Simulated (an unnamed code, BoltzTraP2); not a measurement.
# Carriers in LiScSe2 (invented, CuAu-ordered zincblende type)

How do electrons and holes move in LiScSe2 (invented, CuAu-ordered zincblende type)? Find the band edges, their curvature and the transport coefficients against doping.

Program: the unnamed code. Level of theory: DFT PBE, scalar-relativistic, plane waves, PAW. Results are calculated unless marked as measured.

This is a report of a sequence of runs, with most program output left out.

### Step 1. Starting point

It takes space group P-4m2 (No. 115, tetragonal). Conventional cell: a = 4.495 Å, b = 4.495 Å, c = 6.357 Å, α = 90.00°, β = 90.00°, γ = 90.00°. Li has 4 Se at 2.75 Å nearest. Nearest to Sc lie 4 Se at 2.75 Å. Se has 2 Li at 2.75 Å and 2 Sc at 2.75 Å nearest. Farther neighbours and most contacts between anions are not listed.

### Step 2. A first look on a coarse mesh

A cheap first run: it tells metal from semiconductor and sets the mesh and the occupations of what follows.

input.yaml reads:

```yaml
crystal:
  lattice:
    - [4.4953, 0.0, 0.0]
    - [0.0, 4.4953, 0.0]
    - [0.0, 0.0, 6.35732]
  atoms:
    - { symbol: Li, position: [0.0, 0.0, 0.0] }
    - { symbol: Sc, position: [0.5, 0.5, 0.5] }
    - { symbol: Se, position: [0.0, 0.5, 0.25] }
    - { symbol: Se, position: [0.5, 0.0, 0.75] }
kpoints:
  mp_grid: { grid: [4, 4, 4] }
hamiltonian:
  xc: pbe
scf:
  occupations: { method: gaussian, width: 0.1 }
output:
  forces: true
  stress: true
  eigenvalues: true
```

Started as:

```sh
dft run input.yaml --threads 2 --pin off --max-ram 5120MiB --backend cpu --events-out ev --progress --plain --runs-dir out
```

Wall time 2.2 s (2 threads of Arm Neoverse V2, shared host); peak memory 0.36 GiB; 4.3 s of CPU time.

A gap read on the k-mesh alone can miss the band edges.

This step gave:

* free energy: -13283.9079 eV
* pressure: -5.716 GPa
* energy per atom: -3320.9770 eV
* volume per atom: 32.12 Å³
* VBM k: 0, 0, -0.5
* CBM k: -0.5, -0.5, 0
* gap on the ground-state mesh: 2.260 eV
* direct gap on the ground-state mesh: 2.401 eV

Force by atom:

| atom | x (eV/Å) | y (eV/Å) | z (eV/Å) | size |
| --- | --- | --- | --- | --- |
| Li1 | 0.000 | 0.000 | 0.000 | 0.000 |
| Sc2 | 0.000 | 0.000 | 0.000 | 0.000 |
| Se3 | 0.000 | 0.000 | 0.806 | 0.806 |
| Se4 | 0.000 | 0.000 | -0.806 | 0.806 |

The cell starts stretched (-5.7 GPa), and the mesh shows a gap of 2.26 eV.

### Step 3. Rough relaxation

The start is far from rest, so a rough relaxation on the coarse mesh comes first.

input.yaml: that of step 2 with these lines changed.

```diff
@@ -20 +20,6 @@
   eigenvalues: true
+relax:
+  adjacent_minimum: "off"
+  f_tol: 0.05
+  max_steps: 80
+  cell: { stress_tol: 0.5 }
```

Elapsed: 13 s, on 2 threads; peak memory 0.38 GiB.

Relaxation path:

| step | energy less that of the first step (eV) | largest force component (eV/Å) | pressure (GPa) | volume (Å³) |
| --- | --- | --- | --- | --- |
| 1 | 0.0000 | 0.8062 | -5.72 | 128.47 |
| 2 | -0.3351 | 0.8700 | 0.99 | 111.09 |
| 3 | -0.4588 | 0.1485 | 0.05 | 105.51 |
| 4 | -0.4633 | 0.0019 | -0.11 | 107.09 |
| 5* | -0.4621 | 0.0022 | -0.11 | 107.09 |

Relaxation steps marked * repeat the geometry before them on a plane-wave basis chosen anew for their cell, so energy and pressure can jump there.

The run keeps the 8 symmetry operations that it works with, so distortions that break them were not tested.

| conventional cell, symmetrised | before | after | change |
| --- | --- | --- | --- |
| a (Å) | 4.495 | 4.236 | -5.8 % |
| b (Å) | 4.495 | 4.236 | -5.8 % |
| c (Å) | 6.357 | 5.967 | -6.1 % |
| volume (Å³/atom) | 32.12 | 26.77 | -16.6 % |

The atoms that moved most (Å, as changes of fractional coordinates times the final cell):

| atom | dx | dy | dz | length |
| --- | --- | --- | --- | --- |
| Se4 | 0.000 | 0.000 | -0.012 | 0.012 |
| Se3 | 0.000 | 0.000 | 0.012 | 0.012 |

This step gave:

- free energy: -13284.3700 eV
- pressure: -0.1102 GPa
- energy per atom: -3321.0925 eV
- volume per atom: 26.77 Å³
- gap on the ground-state mesh: 2.436 eV
- direct gap on the ground-state mesh: 2.865 eV

The relaxation ends with a largest force component of 0.0022 eV/Å and a pressure of -0.11 GPa.

### Step 4. Relaxing the structure

Gaps and masses hang on the geometry, which is therefore relaxed at this level first.

input.yaml reads:

```yaml
crystal:
  lattice:
    - [4.2362373734, 0.0, 0.0]
    - [0.0, 4.2362373734, 0.0]
    - [0.0, 0.0, 5.9674212882]
  atoms:
    - { symbol: Li, position: [0.0, 0.0, 0.0] }
    - { symbol: Sc, position: [0.5, 0.5, 0.5] }
    - { symbol: Se, position: [0.0, 0.5, 0.2520251385] }
    - { symbol: Se, position: [0.5, 0.0, 0.7479748615] }
kpoints:
  mp_grid: { grid: [6, 6, 6] }
hamiltonian:
  xc: pbe
scf:
  occupations: { method: gaussian, width: 0.02 }
output:
  forces: true
  stress: true
  eigenvalues: true
relax:
  adjacent_minimum: "off"
  f_tol: 0.005
  max_steps: 80
  cell: { stress_tol: 0.05 }
```

Run time: 24 s. Hardware: 2 threads; peak memory 0.42 GiB; 47 s of CPU time.

The steps of the relaxation:

| step | energy less that of the first step (eV) | largest force component (eV/Å) | pressure (GPa) | volume (Å³) |
| --- | --- | --- | --- | --- |
| 1 | 0.0000 | 0.0021 | -0.12 | 107.09 |
| 2 | -0.0006 | 0.0029 | 0.03 | 106.66 |
| 3 | -0.0009 | 0.0082 | 0.03 | 106.62 |
| 4 | -0.0010 | 0.0032 | 0.03 | 106.73 |
| 5* | -0.0009 | 0.0033 | 0.03 | 106.73 |

Relaxation steps marked * repeat the geometry before them on a plane-wave basis chosen anew for their cell, so energy and pressure can jump there.

Forces are held to the 8 operations that the run works with; a distortion that breaks them can't arise in this run.

| conventional cell, symmetrised | before | after | change |
| --- | --- | --- | --- |
| a (Å) | 4.236 | 4.208 | -0.7 % |
| b (Å) | 4.236 | 4.208 | -0.7 % |
| c (Å) | 5.967 | 6.027 | +1.0 % |
| volume (Å³/atom) | 26.77 | 26.68 | -0.3 % |

The relaxed structure:

```xyz
4
Lattice="4.2082 0.0000 0.0000 0.0000 4.2082 0.0000 0.0000 0.0000 6.0269" Properties=species:S:1:pos:R:3 pbc="T T T"
Li    0.0000    0.0000    0.0000
Sc    2.1041    2.1041    3.0135
Se    0.0000    2.1041    1.5181
Se    2.1041    0.0000    4.5088
```

This step gave:

```
free energy                         : -13284.3736 eV
pressure                            : 0.03288 GPa
energy per atom                     : -3321.0934 eV
volume per atom                     : 26.68 Å³
CBM k                               : 0.3333, -0.5, 0
gap on the ground-state mesh        : 2.410 eV
direct gap on the ground-state mesh : 2.837 eV
```

The relaxation ends with a largest force component of 0.0033 eV/Å and a pressure of 0.03 GPa.

### Step 5. Tight relaxation

The runs that follow take small differences, which need a base closer to rest than an ordinary relaxation gives.

input.yaml, the sections that differ from step 4:

```yaml
crystal:
  lattice:
    - [4.2081819214, 0.0, 0.0]
    - [0.0, 4.2081819214, 0.0]
    - [0.0, 0.0, 6.0269285163]
  atoms:
    - { symbol: Li, position: [0.0, 0.0, 0.0] }
    - { symbol: Sc, position: [0.5, 0.5, 0.5] }
    - { symbol: Se, position: [0.0, 0.5, 0.2518922572] }
    - { symbol: Se, position: [0.5, 0.0, 0.7481077428] }
scf:
  occupations: { method: fixed }
relax:
  adjacent_minimum: "off"
  f_tol: 0.001
  max_steps: 60
  cell: { stress_tol: 0.01 }
# kpoints, hamiltonian, output: as in step 4
```

It took 20 s on 2 threads; peak memory 0.41 GiB; 40 s of CPU time.

Little changed from the start: no atom moved by 0.005 Å and no cell edge by 0.1 %.

Numbers from this step:

```yaml
pressure: -5.51e-4 GPa
volume_per_atom: 26.70 Å³
direct_gap_on_the_ground_state_mesh: 2.836 eV
```

### Step 6. Band mesh and path

Transport needs the bands over the whole zone. They are solved at fixed density on 14×14×10 points, with empty bands.

input.yaml reads:

```yaml
crystal:
  lattice:
    - [4.2094025583, 0.0, 0.0]
    - [0.0, 4.2094025583, 0.0]
    - [0.0, 0.0, 6.0285056641]
  atoms:
    - { symbol: Li, position: [0.0, 0.0, 0.0] }
    - { symbol: Sc, position: [0.5, 0.5, 0.5] }
    - { symbol: Se, position: [0.0, 0.5, 0.2519319851] }
    - { symbol: Se, position: [0.5, 0.0, 0.7480680149] }
kpoints:
  mp_grid: { grid: [6, 6, 6] }
  band_path:
    path:
      - [[0.0, 0.0, 0.0], [0.0, 0.5, 0.0], [0.5, 0.5, 0.0], [0.0, 0.0, 0.0], [0.0, 0.0, 0.5], [0.0, 0.5, 0.5], [0.5, 0.5, 0.5], [0.0, 0.0, 0.5]]
      - [[0.0, 0.5, 0.0], [0.0, 0.5, 0.5]]
      - [[0.5, 0.5, 0.0], [0.5, 0.5, 0.5]]
    npoints: 8
hamiltonian:
  xc: pbe
scf:
  occupations: { method: gaussian, width: 0.01 }
  n_extra_bands: 10
output:
  eigenvalues: true
  boltztrap: { nscf_kmesh: [14, 14, 10] }
checkpoint:
  read: start.run
  write: ck
  compress: false
  write_wavefunctions: false
  write_every: 100000
```

Wall time 30 s (2 threads); peak memory 0.6 GiB.

The electronic bands at the labelled points (eV, zero at the Fermi level of the run; v1 is the highest filled band, c1 the lowest empty one):

| point | v4 | v3 | v2 | v1 | c1 | c2 | c3 | c4 |
| --- | --- | --- | --- | --- | --- | --- | --- | --- |
| Γ | -2.25 | -1.86 | -1.37 | -1.37 | 1.77 | 1.89 | 2.21 | 2.60 |
| halfway | -2.27 | -2.17 | -1.86 | -1.36 | 1.74 | 1.98 | 2.12 | 3.17 |
| X | -2.56 | -2.09 | -2.02 | -1.36 | 1.84 | 2.18 | 2.23 | 2.32 |
| halfway | -2.27 | -2.13 | -1.99 | -1.71 | 1.37 | 1.69 | 2.07 | 2.28 |
| M | -2.12 | -1.92 | -1.92 | -1.77 | 1.22 | 1.22 | 2.05 | 2.10 |
| halfway | -2.48 | -2.22 | -1.85 | -1.77 | 1.43 | 1.85 | 2.13 | 3.03 |
| Γ | -2.25 | -1.86 | -1.37 | -1.37 | 1.77 | 1.89 | 2.21 | 2.60 |
| halfway | -2.30 | -2.17 | -1.28 | -1.28 | 1.67 | 1.90 | 2.33 | 3.46 |
| Z | -2.35 | -2.35 | -1.21 | -1.21 | 1.63 | 1.90 | 2.70 | 3.35 |
| halfway | -2.24 | -2.12 | -1.56 | -1.26 | 1.61 | 1.98 | 2.69 | 3.02 |
| R | -2.12 | -2.05 | -1.46 | -1.32 | 1.80 | 2.07 | 2.34 | 2.93 |
| halfway | -2.50 | -2.03 | -2.00 | -1.58 | 1.58 | 1.69 | 2.11 | 2.50 |
| A | -2.70 | -2.20 | -2.04 | -2.04 | 1.35 | 1.35 | 2.08 | 2.08 |
| halfway | -2.36 | -2.36 | -1.78 | -1.46 | 1.57 | 1.96 | 2.01 | 2.95 |
| Z | -2.35 | -2.35 | -1.21 | -1.21 | 1.63 | 1.90 | 2.70 | 3.35 |
| jump to X | -2.56 | -2.09 | -2.02 | -1.36 | 1.84 | 2.18 | 2.23 | 2.32 |
| halfway | -2.25 | -2.10 | -1.70 | -1.34 | 1.81 | 2.15 | 2.33 | 2.52 |
| R | -2.12 | -2.05 | -1.46 | -1.32 | 1.80 | 2.07 | 2.34 | 2.93 |
| jump to M | -2.12 | -1.92 | -1.92 | -1.77 | 1.22 | 1.22 | 2.05 | 2.10 |
| halfway | -2.34 | -1.98 | -1.98 | -1.97 | 1.29 | 1.29 | 2.05 | 2.24 |
| A | -2.70 | -2.20 | -2.04 | -2.04 | 1.35 | 1.35 | 2.08 | 2.08 |

On this path the gap is indirect, 2.38 eV, with the valence top at Z and the conduction bottom between X and M. The least direct gap is 2.84 eV.

### Step 7. Locating the extrema

An extremum need not lie on a mesh point. Small steps around each candidate give slope and curvature, and a Newton step moves towards the true extremum.

input.yaml, the sections that differ from step 6:

```yaml
kpoints:
  mp_grid: { grid: [6, 6, 6] }
output:
  eigenvalues: true
  eigenstates:
    kpoints:
      - [0.357142857, -0.5, 0.0]
      - [0.392055345, -0.5, 0.0]
      - [0.357142857, -0.465087513, 0.0]
      - [0.357142857, -0.5, 0.05]
      - [0.381829714, -0.475313143, 0.0]
      - [0.381829714, -0.524686857, 0.0]
      - [0.381829714, -0.5, 0.035355339]
      - [0.381829714, -0.5, -0.035355339]
      - [0.357142857, -0.475313143, 0.035355339]
      - [0.357142857, -0.475313143, -0.035355339]
      - [0.32223037, -0.5, 0.0]
      - [0.357142857, -0.534912487, 0.0]
      - [0.357142857, -0.5, -0.05]
      - [0.332456001, -0.524686857, 0.0]
      - [0.332456001, -0.475313143, 0.0]
      - [0.332456001, -0.5, -0.035355339]
      - [0.332456001, -0.5, 0.035355339]
      - [0.357142857, -0.524686857, -0.035355339]
      - [0.357142857, -0.524686857, 0.035355339]
# crystal, hamiltonian, scf, checkpoint: as in step 6
```

Elapsed: 5.9 s, on 2 threads; peak memory 0.4 GiB; 12 s of CPU time.

### Step 8. Search between mesh points

input.yaml, the sections that differ from step 7:

```yaml
output:
  eigenvalues: true
  eigenstates:
    kpoints:
      - [0.38450365, -0.5, 0.0]
      - [0.396141146, -0.5, 0.0]
      - [0.38450365, -0.488362504, 0.0]
      - [0.38450365, -0.5, 0.016666667]
      - [0.392732602, -0.491771048, 0.0]
      - [0.392732602, -0.508228952, 0.0]
      - [0.392732602, -0.5, 0.011785113]
      - [0.392732602, -0.5, -0.011785113]
      - [0.38450365, -0.491771048, 0.011785113]
      - [0.38450365, -0.491771048, -0.011785113]
      - [0.372866154, -0.5, 0.0]
      - [0.38450365, -0.511637496, 0.0]
      - [0.38450365, -0.5, -0.016666667]
      - [0.376274698, -0.508228952, 0.0]
      - [0.376274698, -0.491771048, 0.0]
      - [0.376274698, -0.5, -0.011785113]
      - [0.376274698, -0.5, 0.011785113]
      - [0.38450365, -0.508228952, -0.011785113]
      - [0.38450365, -0.508228952, 0.011785113]
# crystal, kpoints, hamiltonian, scf, checkpoint: as in step 7
```

Wall time 6 s (2 threads); peak memory 0.39 GiB.

### Step 9. Effective masses

Central differences along 13 directions give the curvature at each extremum. Two step lengths are used, which the caption names.

input.yaml, the sections that differ from step 8:

```yaml
output:
  eigenvalues: true
  eigenstates:
    kpoints:
      - [0.386041981, -0.5, 0.0]
      - [0.391401558, -0.5, 0.0]
      - [0.386041981, -0.494640422, 0.0]
      - [0.386041981, -0.5, 0.007675732]
      - [0.389831774, -0.496210206, 0.0]
      - [0.389831774, -0.503789794, 0.0]
      - [0.389831774, -0.5, 0.005427562]
      - [0.389831774, -0.5, -0.005427562]
      [... 204 more points cut here ...]
# crystal, kpoints, hamiltonian, scf, checkpoint: as in step 8
```

Run time: 26 s. Hardware: 2 threads; peak memory 0.59 GiB; 51 s of CPU time.

This step gave:

- gap: 2.383 eV
- least direct gap at the extrema: 2.836 eV

Principal masses from central differences at 0.008 and 0.03 1/Å; none where several bands meet, where no mass tensor could be fitted or where the gap at the point is too small for a parabola. Band extrema:

| band | point | k1 | k2 | k3 | valleys in the zone | degeneracy | E - E_VBM (eV) | direct gap there (eV) | m1 (m_e) | m2 (m_e) | m3 (m_e) | DOS mass of one valley (m_e) | conductivity mass (m_e) | non-parabolicity (1/eV) |
| --- | --- | --- | --- | --- | --- | --- | --- | --- | --- | --- | --- | --- | --- | --- |
| conduction | (0.39,-0.5,0) | 0.386 | -0.5 | 0 | 4 | 1 | 2.383 | 2.948 | 0.991 | 1.75 | 2.51 | 1.63 | 1.52 | - |
| conduction | Z | 0 | 0 | -0.5 | 1 | 1 | 2.836 | 2.836 | 7.02 | 7.02 | 9.01 | 7.63 | 7.58 | - |
| valence | Z | 0 | 0 | -0.5 | 1 | 2 | 0 | 2.836 | - | - | - | - | - | - |
| valence | M | -0.5 | -0.5 | 0 | 1 | 1 | -0.5616 | 2.985 | 1.09 | 14.4 | 14.4 | 6.08 | 2.83 | - |

Cartesian directions of the cell. Directional masses, by row:

| band | point | branch from the edge | offset from the edge (eV) | m along 100 (m_e) | m along 010 (m_e) | m along 001 (m_e) | m along 110 (m_e) | m along 101 (m_e) | m along 011 (m_e) | m along 111 (m_e) |
| --- | --- | --- | --- | --- | --- | --- | --- | --- | --- | --- |
| conduction | (0.39,-0.5,0) | 1 | 0 | 0.994 | 2.52 | 1.75 | 1.42 | 1.27 | 2.06 | 1.51 |
| conduction | Z | 1 | 0 | 7.07 | 7.07 | 9.08 | 7.01 | 7.89 | 7.89 | 7.55 |
| valence | Z | 1 | 0 | 8.26 | 8.26 | 2.71 | 3.18 | 4.09 | 4.09 | 3 |
| valence | Z | 2 | 0 | 0.686 | 0.686 | 2.71 | 0.789 | 1.09 | 1.09 | 1.03 |
| valence | M | 1 | 0 | 13.7 | 13.7 | 1.07 | 13.4 | 2.04 | 2.04 | 2.86 |

The refined gap is 2.383 eV, 27 meV under the value on the ground-state mesh, which misses an extremum.

(Part 1 of 2 ends here.)

[Launcher and loader lines and one remark on files are left out of these logs.]

[Logs are printed without paths, hosts, clocks, repeated set-up lines and the standing remarks that a program may print on its own settings, such as how far it seeks lower states.]

[Hosts, paths, dates, database ids (printed as entryN), source tags and the programs' standing remarks are cut or masked in the printed files.]
